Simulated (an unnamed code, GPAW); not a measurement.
## Geometry or basis: what sets the conductance of an In chain with a P atom bridging one bond

Wanted: T(E) of an In chain with a P atom bridging one bond at a relaxed geometry in two programs, beside the unrelaxed structure.

Main program and level: GPAW 26.7.0 and the unnamed code; unnamed-code plane waves; relaxation of the junction with the lead ends held; PAW set soft_1, in the first sound run; inputs show where later runs differ.

## Step 1: Set-up

The cell holds 13 atoms: 12 In and 1 P. Cell: a = 9.000 Å, b = 9.000 Å, c = 35.600 Å, α = 90.0°, β = 90.0°, γ = 90.0°. Regions: left lead, 6 atoms (6 In); channel, 1 atom (1 P); right lead, 6 atoms (6 In). Vacuum lies along a and b. The structure is stacked along c, and the current runs across the ab planes.

## Step 2: Relaxation

Transmission follows bond lengths closely, so the atoms between the held lead ends are relaxed first, from a slightly shaken start that lets symmetry break.

Contents of input.yaml:

```yaml
crystal:
  lattice:
    - [9.0, 0.0, 0.0]
    - [0.0, 9.0, 0.0]
    - [0.0, 0.0, 35.6]
  atoms:
    - { symbol: In, position: [0.5, 0.5, 0.0414325843] }
    - { symbol: In, position: [0.5, 0.5, 0.1242977528] }
    - { symbol: In, position: [0.5, 0.5, 0.2071629213] }
    - { symbol: In, position: [0.5, 0.5, 0.2900280899] }
    - { symbol: In, position: [0.5060891885, 0.4897388936, 0.3737006157] }
    - { symbol: In, position: [0.5002321241, 0.5043941667, 0.4560833954] }
    - { symbol: P, position: [0.7157828941, 0.5001058125, 0.4995649752] }
    - { symbol: In, position: [0.5019349497, 0.5014403562, 0.5439408657] }
    - { symbol: In, position: [0.4991756539, 0.5023981356, 0.6277002663] }
    - { symbol: In, position: [0.5, 0.5, 0.7099719101] }
    - { symbol: In, position: [0.5, 0.5, 0.7928370787] }
    - { symbol: In, position: [0.5, 0.5, 0.8757022472] }
    - { symbol: In, position: [0.5, 0.5, 0.9585674157] }
kpoints:
  mp_grid: { grid: [1, 1, 2] }
hamiltonian:
  xc: pbe
  pseudopotentials: { kind: paw, paw: { folder: soft_1 } }
scf:
  occupations: { method: fermi_dirac, width: 0.1 }
relax:
  f_tol: 0.03
  max_steps: 80
  constraints: [{ sites: [0, 1, 2, 3, 9, 10, 11, 12] }]
```

Started as:

```console
> dft run input.yaml --threads 4 --pin off --max-ram 8192MiB --backend cpu --events-out ev --progress --plain --runs-dir out
```

Numbers of over 12 decimals in the logs are rounded to 6 here.

Log:

```text
Engine: dft, x86_64-unknown-linux-gnu
Pseudopotentials: kind: paw
Pseudopotential: In, paw, valence charge 13, recommended cutoff 420 eV (normal), soft_1/In.paw
Pseudopotential: P, paw, valence charge 5, recommended cutoff 420 eV (normal), soft_1/P.paw
Functional definition: PBE
  parameter kappa = 0.804
  parameter beta = 0.066725
  exchange = pbe_x(kappa = kappa, mu = beta*pi^2/3)
  correlation = pbe_c(beta = beta)
Crystal: 13 atoms, lattice volume = 2883.600 Å³
Basis set: ecut = 420 eV, 56259 PW (Γ), exchange–correlation on 128×128×480 points (8 copies of the dense FFT grid, shifted against one another)
Bands: 97, of which v1, the nominal top of the filled ones, is band 81 counted from 1 (80 counted from 0)
Symmetry: 1 space group operations
Space group: P1 (ITA 1), of the structure as read, at distance tolerance 1.4e-4 Å
k-points: 2
Non-local potential: In, projectors of the file, l = 0: 2, l = 1: 2, l = 2: 2, l = 3: 1
Non-local potential: P, projectors of the file, l = 0: 2, l = 1: 2, l = 2: 1
PAW form: soft (Blöchl's): semilocal exchange-correlation on the pseudo side does not see the compensation charge
PAW one-centre angular grid: In, 590 points (default); XC on 64 Gauss nodes
PAW one-centre angular grid: P, 110 points (default); XC on 64 Gauss nodes
Initial density: superposition of atomic densities (neutral atoms: chi_scale 0, normalization atom)
Initial wavefunctions: pseudopotential atomic-orbital guess
Functional: x = pbe(κ = 0.804, μ = 0.219515), c = pbe(β = 0.066725)
SCF iter   1: F=—  HF=-67919.228390 eV  |F-HF|=—  |Δ(HF+E_count)|=         —  Δρ=1.00e-2  dr2=1.77e1  ethr=3.10e-3  ⟨swp⟩=6.0  Hψ=665  notcnv=0
preconditioner: auto → LDOS  [metal: Δε(μ)=0.019 eV  Ē_g=13.022 eV  σ=0.100 eV  W_gap=0.05  n_scr=246 (ndim 8)  ℏωp=8.7 eV  f_vac=0.679  D(μ)=27.10/eV (n_scr^D=102)  β→1.0]
SCF iter   2: F=—  HF=-67918.847575 eV  |F-HF|=—  |Δ(HF+E_count)|=   3.81e-1  Δρ=1.31e-2  dr2=3.80e1  ethr=3.10e-3  ⟨swp⟩=5.0  Hψ=396  notcnv=0
SCF iter   3: F=—  HF=-67916.521880 eV  |F-HF|=—  |Δ(HF+E_count)|=    2.33e0  Δρ=2.53e-3  dr2=1.66e0  ethr=3.10e-3  ⟨swp⟩=3.5  Hψ=347  notcnv=0
SCF iter   4: F=—  HF=-67916.400560 eV  |F-HF|=—  |Δ(HF+E_count)|=   1.21e-1  Δρ=1.20e-3  dr2=1.39e-1  ethr=1.03e-3  ⟨swp⟩=3.0  Hψ=264  notcnv=0
SCF iter   5: F=—  HF=-67916.407716 eV  |F-HF|=—  |Δ(HF+E_count)|=   7.16e-3  Δρ=9.79e-4  dr2=2.94e-1  ethr=8.64e-5  ⟨swp⟩=2.0  Hψ=286  notcnv=0
SCF iter   6: F=—  HF=-67916.397344 eV  |F-HF|=—  |Δ(HF+E_count)|=   1.04e-2  Δρ=4.09e-4  dr2=6.00e-2  ethr=8.64e-5  ⟨swp⟩=2.0  Hψ=228  notcnv=0
SCF iter   7: F=—  HF=-67916.394018 eV  |F-HF|=—  |Δ(HF+E_count)|=   3.33e-3  Δρ=1.33e-4  dr2=5.15e-3  ethr=3.73e-5  ⟨swp⟩=1.0  Hψ=194  notcnv=0
SCF iter   8: F=—  HF=-67916.394086 eV  |F-HF|=—  |Δ(HF+E_count)|=   6.83e-5  Δρ=5.26e-5  dr2=2.77e-4  ethr=3.20e-6  ⟨swp⟩=2.0  Hψ=236  notcnv=0
SCF iter   9: F=—  HF=-67916.394076 eV  |F-HF|=—  |Δ(HF+E_count)|=   1.02e-5  Δρ=2.37e-5  dr2=6.43e-5  ethr=1.72e-7  ⟨swp⟩=2.5  Hψ=269  notcnv=0
SCF iter  10: F=—  HF=-67916.394075 eV  |F-HF|=—  |Δ(HF+E_count)|=   7.20e-7  Δρ=1.51e-5  dr2=3.80e-5  ethr=1.40e-8  ⟨swp⟩=5.0  Hψ=632  notcnv=0
SCF iter  11: F=-67916.394070 eV  HF=-67916.394072 eV  |F-HF|=2.29e-6  |Δ(HF+E_count)|=   3.49e-6  Δρ=5.65e-6  dr2=4.04e-6  ethr=1.40e-8  ⟨swp⟩=5.0  Hψ=595  notcnv=0
SCF 1 converged in 11 iterations: F = -67916.394070 eV  dr2 = 4.04e-6
  greatest PAW one-centre occupation: 0.983 electrons in one spin orbital (limit 2), on the In atom at site 4 (counted from 0), in its partial waves of l = 2
relax step   1: F+E_penalty+E_count = -67916.39406959 eV  Δ(F+E_penalty+E_count) = +0.000e0 eV  max|allowed force component| = 2.893e-1 eV/Å  Δτ_max = 0.0000 Å  (11 SCF iters, dr2 threshold 2.25e-5 eV, accepted)
Initial density: handed on by an earlier stage of this run
Initial wavefunctions: those handed on with the density
iter 1 solved again at ethr=2.91e-5 eV; its pass at ethr=3.10e-3 eV (dr2=4.68e-2 eV) is discarded
SCF iter   1: F=—  HF=-67916.456826 eV  |F-HF|=—  |Δ(HF+E_count)|=         —  Δρ=6.57e-4  dr2=4.64e-2  ethr=2.91e-5  ⟨swp⟩=2.0  Hψ=668  notcnv=0
preconditioner: auto → LDOS  [metal: Δε(μ)=0.114 eV  Ē_g=12.944 eV  σ=0.100 eV  W_gap=0.27  n_scr=246 (ndim 8)  ℏωp=8.8 eV  f_vac=0.704  D(μ)=25.44/eV (n_scr^D=94)  β→1.0]
SCF iter   2: F=—  HF=-67916.456074 eV  |F-HF|=—  |Δ(HF+E_count)|=   7.51e-4  Δρ=4.88e-4  dr2=9.72e-3  ethr=2.88e-5  ⟨swp⟩=2.0  Hψ=355  notcnv=0
SCF iter   3: F=—  HF=-67916.454313 eV  |F-HF|=—  |Δ(HF+E_count)|=   1.76e-3  Δρ=1.64e-4  dr2=1.81e-3  ethr=6.04e-6  ⟨swp⟩=2.0  Hψ=360  notcnv=0
SCF iter   4: F=—  HF=-67916.454372 eV  |F-HF|=—  |Δ(HF+E_count)|=   5.83e-5  Δρ=4.89e-5  dr2=2.75e-4  ethr=1.12e-6  ⟨swp⟩=2.0  Hψ=357  notcnv=0
SCF iter   5: F=—  HF=-67916.454386 eV  |F-HF|=—  |Δ(HF+E_count)|=   1.43e-5  Δρ=2.38e-5  dr2=5.17e-5  ethr=1.71e-7  ⟨swp⟩=2.0  Hψ=245  notcnv=0
SCF iter   6: F=—  HF=-67916.454379 eV  |F-HF|=—  |Δ(HF+E_count)|=   6.37e-6  Δρ=1.03e-5  dr2=1.19e-5  ethr=3.21e-8  ⟨swp⟩=2.0  Hψ=357  notcnv=0
SCF iter   7: F=-67916.454379 eV  HF=-67916.454380 eV  |F-HF|=8.50e-7  |Δ(HF+E_count)|=   6.06e-8  Δρ=4.14e-6  dr2=1.55e-6  ethr=3.25e-9  ⟨swp⟩=5.0  Hψ=616  notcnv=0
SCF 2 converged in 7 iterations: F = -67916.454379 eV  dr2 = 1.55e-6
relax step   2: F+E_penalty+E_count = -67916.45437870 eV  Δ(F+E_penalty+E_count) = -6.031e-2 eV  max|allowed force component| = 1.679e-1 eV/Å  Δτ_max = 0.1924 Å  (7 SCF iters, dr2 threshold 5.23e-6 eV, accepted)
SCF iter   1: F=—  HF=-67916.529918 eV  |F-HF|=—  |Δ(HF+E_count)|=         —  Δρ=6.97e-4  dr2=2.71e-2  ethr=3.39e-4  ⟨swp⟩=6.5  Hψ=660  notcnv=0
preconditioner: auto → LDOS  [metal: Δε(μ)=0.107 eV  Ē_g=12.944 eV  σ=0.100 eV  W_gap=0.26  n_scr=246 (ndim 8)  ℏωp=8.8 eV  f_vac=0.704  D(μ)=25.34/eV (n_scr^D=94)  β→1.0]
SCF iter   2: F=—  HF=-67916.529281 eV  |F-HF|=—  |Δ(HF+E_count)|=   6.37e-4  Δρ=4.94e-4  dr2=1.10e-2  ethr=1.69e-5  ⟨swp⟩=3.0  Hψ=392  notcnv=0
SCF iter   3: F=—  HF=-67916.527292 eV  |F-HF|=—  |Δ(HF+E_count)|=   1.99e-3  Δρ=1.52e-4  dr2=1.82e-3  ethr=6.86e-6  ⟨swp⟩=2.0  Hψ=361  notcnv=0
SCF iter   4: F=—  HF=-67916.527188 eV  |F-HF|=—  |Δ(HF+E_count)|=   1.04e-4  Δρ=4.92e-5  dr2=2.84e-4  ethr=1.13e-6  ⟨swp⟩=2.0  Hψ=353  notcnv=0
SCF iter   5: F=—  HF=-67916.527449 eV  |F-HF|=—  |Δ(HF+E_count)|=   2.61e-4  Δρ=2.39e-5  dr2=6.55e-5  ethr=1.76e-7  ⟨swp⟩=2.0  Hψ=237  notcnv=0
SCF iter   6: F=—  HF=-67916.527446 eV  |F-HF|=—  |Δ(HF+E_count)|=   3.02e-6  Δρ=1.22e-5  dr2=1.60e-5  ethr=4.07e-8  ⟨swp⟩=2.0  Hψ=269  notcnv=0
SCF iter   7: F=—  HF=-67916.527445 eV  |F-HF|=—  |Δ(HF+E_count)|=   1.29e-6  Δρ=5.87e-6  dr2=2.97e-6  ethr=9.94e-9  ⟨swp⟩=2.0  Hψ=270  notcnv=0
SCF iter   8: F=-67916.527445 eV  HF=-67916.527445 eV  |F-HF|=3.62e-7  |Δ(HF+E_count)|=   7.91e-8  Δρ=2.73e-6  dr2=7.19e-7  ethr=1.09e-9  ⟨swp⟩=5.0  Hψ=636  notcnv=0
SCF 3 converged in 8 iterations: F = -67916.527445 eV  dr2 = 7.19e-7
  greatest PAW one-centre occupation: 0.983 electrons in one spin orbital (limit 2), on the In atom at site 8 (counted from 0), in its partial waves of l = 2
relax step   3: F+E_penalty+E_count = -67916.52744475 eV  Δ(F+E_penalty+E_count) = -7.307e-2 eV  max|allowed force component| = 1.971e-1 eV/Å  Δτ_max = 0.2000 Å  (8 SCF iters, dr2 threshold 1.76e-6 eV, accepted)
[... from here on, the SCF cycles and remarks between the steps are left out ...]
relax step   4: F+E_penalty+E_count = -67916.61450586 eV  Δ(F+E_penalty+E_count) = -8.706e-2 eV  max|allowed force component| = 2.084e-1 eV/Å  Δτ_max = 0.1916 Å  (7 SCF iters, dr2 threshold 1.31e-5 eV, accepted)
relax step   5: F+E_penalty+E_count = -67916.70619019 eV  Δ(F+E_penalty+E_count) = -9.168e-2 eV  max|allowed force component| = 2.089e-1 eV/Å  Δτ_max = 0.1921 Å  (6 SCF iters, dr2 threshold 4.34e-5 eV, accepted)
relax step   6: F+E_penalty+E_count = -67916.79652616 eV  Δ(F+E_penalty+E_count) = -9.034e-2 eV  max|allowed force component| = 1.657e-1 eV/Å  Δτ_max = 0.1916 Å  (6 SCF iters, dr2 threshold 4.36e-5 eV, accepted)
relax step   7: F+E_penalty+E_count = -67916.86913152 eV  Δ(F+E_penalty+E_count) = -7.261e-2 eV  max|allowed force component| = 1.204e-1 eV/Å  Δτ_max = 0.1925 Å  (6 SCF iters, dr2 threshold 1.73e-5 eV, accepted)
relax step   8: F+E_penalty+E_count = -67916.91784912 eV  Δ(F+E_penalty+E_count) = -4.872e-2 eV  max|allowed force component| = 5.807e-2 eV/Å  Δτ_max = 0.1941 Å  (7 SCF iters, dr2 threshold 7.64e-6 eV, accepted)
relax step   9: F+E_penalty+E_count = -67916.94579302 eV  Δ(F+E_penalty+E_count) = -2.794e-2 eV  max|allowed force component| = 3.744e-2 eV/Å  Δτ_max = 0.2000 Å  (9 SCF iters, accepted)
relax step  10: F+E_penalty+E_count = -67916.96419646 eV  Δ(F+E_penalty+E_count) = -1.840e-2 eV  max|allowed force component| = 3.790e-2 eV/Å  Δτ_max = 0.1961 Å  (10 SCF iters, accepted)
relax step  11: F+E_penalty+E_count = -67916.97333119 eV  Δ(F+E_penalty+E_count) = -9.135e-3 eV  max|allowed force component| = 2.123e-2 eV/Å  Δτ_max = 0.1953 Å  (9 SCF iters, accepted)
relax step  12: F+E_penalty+E_count = -67916.97813434 eV  Δ(F+E_penalty+E_count) = -4.803e-3 eV  max|allowed force component| = 1.812e-2 eV/Å  Δτ_max = 0.1948 Å  (8 SCF iters, accepted)
relax step  13: F+E_penalty+E_count = -67916.97929518 eV  Δ(F+E_penalty+E_count) = -1.161e-3 eV  max|allowed force component| = 8.996e-3 eV/Å  Δτ_max = 0.1146 Å  (8 SCF iters, accepted)
SCF iter   1: F=—  HF=-67916.980068 eV  |F-HF|=—  |Δ(HF+E_count)|=         —  Δρ=2.53e-4  dr2=3.55e-3  ethr=2.26e-5  ⟨swp⟩=3.0  Hψ=385  notcnv=0
preconditioner: auto → LDOS  [metal: Δε(μ)=0.060 eV  Ē_g=12.932 eV  σ=0.100 eV  W_gap=0.15  n_scr=246 (ndim 8)  ℏωp=8.8 eV  f_vac=0.702  D(μ)=24.78/eV (n_scr^D=94)  β→1.0]
SCF iter   2: F=—  HF=-67916.980110 eV  |F-HF|=—  |Δ(HF+E_count)|=   4.22e-5  Δρ=2.04e-4  dr2=2.69e-3  ethr=2.20e-6  ⟨swp⟩=3.0  Hψ=397  notcnv=0
SCF iter   3: F=—  HF=-67916.979417 eV  |F-HF|=—  |Δ(HF+E_count)|=   6.92e-4  Δρ=3.63e-5  dr2=8.74e-5  ethr=1.67e-6  ⟨swp⟩=3.0  Hψ=271  notcnv=0
SCF iter   4: F=—  HF=-67916.979640 eV  |F-HF|=—  |Δ(HF+E_count)|=   2.23e-4  Δρ=9.24e-6  dr2=6.19e-6  ethr=5.43e-8  ⟨swp⟩=3.0  Hψ=290  notcnv=0
SCF iter   5: F=—  HF=-67916.979641 eV  |F-HF|=—  |Δ(HF+E_count)|=   1.24e-6  Δρ=5.23e-6  dr2=2.42e-6  ethr=3.85e-9  ⟨swp⟩=3.0  Hψ=282  notcnv=0
SCF iter   6: F=—  HF=-67916.979641 eV  |F-HF|=—  |Δ(HF+E_count)|=   2.55e-7  Δρ=1.49e-6  dr2=1.84e-7  ethr=1.50e-9  ⟨swp⟩=3.0  Hψ=275  notcnv=0
SCF iter   7: F=-67916.979641 eV  HF=-67916.979641 eV  |F-HF|=3.28e-8  |Δ(HF+E_count)|=   4.10e-8  Δρ=7.82e-7  dr2=6.77e-8  ethr=6.21e-11  ⟨swp⟩=5.5  Hψ=628  notcnv=0
SCF 14 converged in 7 iterations: F = -67916.979641 eV  dr2 = 6.77e-8
relax step  14: F+E_penalty+E_count = -67916.97964089 eV  Δ(F+E_penalty+E_count) = -3.457e-4 eV  max|allowed force component| = 4.980e-3 eV/Å  Δτ_max = 0.0406 Å  (7 SCF iters, accepted)
SCF converged after 7 iterations
Free energy (F): -67916.979641 eV
Harris-Foulkes:  -67916.979641 eV  (|F-HF|=3.28e-8)
Internal energy: -67916.223016 eV  (E = F + TS)
E sigma→0 (E₀):  -67916.601328 eV
Entropy (-TS):   -0.756625 eV (-58.202 meV/atom)
Fermi energy:    -1.916883 eV
--- Per-component energies (eV) ---
  E_band       = -2230.900912
  E_kinetic    = 2641.302112
  E_local      = -32509.738728  (includes V_loc(G=0)·N_el)
  E_nonlocal   = 3948.061259
  E_hartree    = 14032.669676
  E_xc         = -1781.915659
  E_vxc        = -1118.511290  (∫ρ·V_xc dr)
  E_paw        = -51020.102536  (= ΣΔE_a)
  E_vpaw       = -3257.354165  (= ΣTr[D̂ρ^β])
  E_aug_tail   = 0.001764  (compensation charges beyond the density's cutoff)
  E_ewald      = -3226.500904
  E_smearing   = -0.756625  (= −TS)
  E_closure    = 0.000000  (closes the sum)
  Σ components = -67916.979641   (vs F -67916.979641, Δ=0.00e0)
--- Forces (eV/Å), atoms counted from 1 ---
  atom   1  In     0.00086851     0.01334532     0.06051398
  atom   2  In    -0.00916891     0.00121229     0.11619254
  atom   3  In     0.04782853    -0.03601926    -0.06078322
  atom   4  In    -0.03637373     0.02960846     0.10788991
  atom   5  In     0.00013541     0.00395879     0.00188926
  atom   6  In     0.00182443     0.00153504    -0.00124664
  atom   7  P     -0.00157169    -0.00498015     0.00169401
  atom   8  In     0.00168077     0.00353665     0.00074352
  atom   9  In    -0.00073166    -0.00116433    -0.00069316
  atom  10  In    -0.04757752    -0.01048779    -0.10397060
  atom  11  In     0.06065182     0.00803941     0.05062320
  atom  12  In    -0.00916050     0.00229474    -0.11734830
  atom  13  In    -0.00839796    -0.01086589    -0.05540465
  max |Σ_I F_I| component: 9.98e-5 eV/Å
--- Relaxed structure (14 steps of the walk, 14 accepted, 0 SCFs on fresh bases) ---
  F+E_penalty+E_count = -67916.97964089 eV   max|allowed force component| = 4.980e-3 eV/Å
  atoms:
    - { symbol: In, position: [0.5, 0.5, 0.041433] }
    - { symbol: In, position: [0.5, 0.5, 0.124298] }
    - { symbol: In, position: [0.5, 0.5, 0.207163] }
    - { symbol: In, position: [0.5, 0.5, 0.2900280899] }
    - { symbol: In, position: [0.665254, 0.389288, 0.359063] }
    - { symbol: In, position: [0.616074, 0.478364, 0.441066] }
    - { symbol: P, position: [0.758224, 0.522941, 0.498066] }
    - { symbol: In, position: [0.618406, 0.506034, 0.556523] }
    - { symbol: In, position: [0.694623, 0.523386, 0.640143] }
    - { symbol: In, position: [0.5, 0.5, 0.709972] }
    - { symbol: In, position: [0.5, 0.5, 0.7928370787] }
    - { symbol: In, position: [0.5, 0.5, 0.875702] }
    - { symbol: In, position: [0.5, 0.5, 0.958567] }
```

Elapsed: 80 s, on 4 threads of Intel Xeon Platinum 8375C at 2.90GHz (Ice Lake), shared host; peak memory 3.1 GiB.

Relaxation path:

```
step  energy less that of the first step (eV)  largest force component (eV/Å)
   1                                   0.0000                          0.2893
   2                                  -0.0603                          0.1678
   3                                  -0.1334                          0.1971
   4                                  -0.2204                          0.2084
   5                                  -0.3121                          0.2089
   6                                  -0.4025                          0.1657
   7                                  -0.4751                          0.1204
   8                                  -0.5238                          0.0581
   9                                  -0.5517                          0.0374
  10                                  -0.5701                          0.0379
  11                                  -0.5793                          0.0212
  12                                  -0.5841                          0.0181
  13                                  -0.5852                          0.0090
  14                                  -0.5856                          0.0050
```

The atoms that moved most (Å):

```
atom     dx      dy      dz  length
 In9  1.759   0.189   0.443   1.824
 In5  1.432  -0.904  -0.521   1.772
 In6  1.043  -0.234  -0.535   1.195
 In8  1.048   0.041   0.448   1.141
  P7  0.382   0.206  -0.053   0.437
```

This step gave:

| Quantity | Value |
| --- | --- |
| free energy | -67916.9796 eV |
| smearing term TS | 0.7566 eV |
| symmetry operations | 1 |

The relaxation lowered the energy of the cell by 0.586 eV.

(Continued in part 2 of 4.)

[Logs are printed without paths, hosts, clocks, repeated set-up lines and the standing remarks that a program may print on its own settings, such as how far it seeks lower states.]

[Hosts, paths, dates, database ids (printed as entryN), source tags and the programs' standing remarks are cut or masked in the printed files.]
